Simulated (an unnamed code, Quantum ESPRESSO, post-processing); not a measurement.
Entries from a set of simulations; values are calculated unless marked as measured.

### Sb chain with one bond drawn out by 0.3 Å: ballistic transmission

The cell holds 8 atoms: 8 Sb. Its edges and angles: a = 7.500 Å, b = 7.500 Å, c = 22.300 Å, α = 90.0°, β = 90.0°, γ = 90.0°. Regions: left lead, 4 atoms (4 Sb); right lead, 4 atoms (4 Sb). Vacuum lies along a and b. The structure is stacked along c, and the current runs across the ab planes.

```
Sb
1.0
     7.50000    0.00000    0.00000
     0.00000    7.50000    0.00000
     0.00000    0.00000   22.30000
Sb
8
Direct
  0.50000 0.50000 0.00000
  0.50000 0.50000 0.12332
  0.50000 0.50000 0.24664
  0.50000 0.50000 0.36996
  0.50000 0.50000 0.50673
  0.50000 0.50000 0.63004
  0.50000 0.50000 0.75336
  0.50000 0.50000 0.87668
```

| Item | Value |
| --- | --- |
| method | plane-wave DFT, PBE, GBRV ultrasoft pseudopotentials (and 3 further levels or steps) |
| program | Quantum ESPRESSO 7.5, the unnamed code and post-processing |
| settings of one run | cutoff 34 Ry, smearing, Marzari-Vanderbilt smearing, smearing width 0.01 Ry, SCF threshold 1.00e-7 Ry, gbrv-pbe-1.5 potentials, 1×1×3 k-mesh, mpi ranks 2, pools 1, omp threads 1 |
| notes | pwcond’s lead, cut out of the junction cell, has fewer channels than the unnamed code’s near -0.4 eV, so its T is in doubt there. The geometry is as built, not relaxed, and the leads are short. |
| conductance from T at the Fermi level, a cell (G₀ = 2e²/h) | 2.73 G₀ |
| lead channels per spin | 3.00 |
| the same conductance by the unnamed code | 2.74 G₀ |

The junction conducts 2.73 G₀ a cell at the Fermi level (PBE, GBRV ultrasoft). At the Fermi level the junction passes 91 % of what the leads offer, nearly all.

Measured cost of this study's runs, whether or not they are used above (PBE, Sb, 8 atoms), on shared hosts:

| program | run | k-mesh | cutoff | hardware | wall time |
| --- | --- | --- | --- | --- | --- |
| unnamed code | SCF and transmission | 1×1×4 | 420 eV | 2 threads of Arm Neoverse V1 | 46 s |

Each time is that of one step. Some steps read the files of earlier runs, which need not all be listed here.

[Logs are printed without paths, hosts, clocks, repeated set-up lines and the standing remarks that a program may print on its own settings, such as how far it seeks lower states.]

[Hosts, paths, dates, database ids (printed as entryN), source tags and the programs' standing remarks are cut or masked in the printed files.]

[Maps of the electrostatic potential energy from the unnamed code leave out the sawtooth potential of an applied field or a dipole correction, so their vacuum need not be flat; planar profiles and work functions include it.]
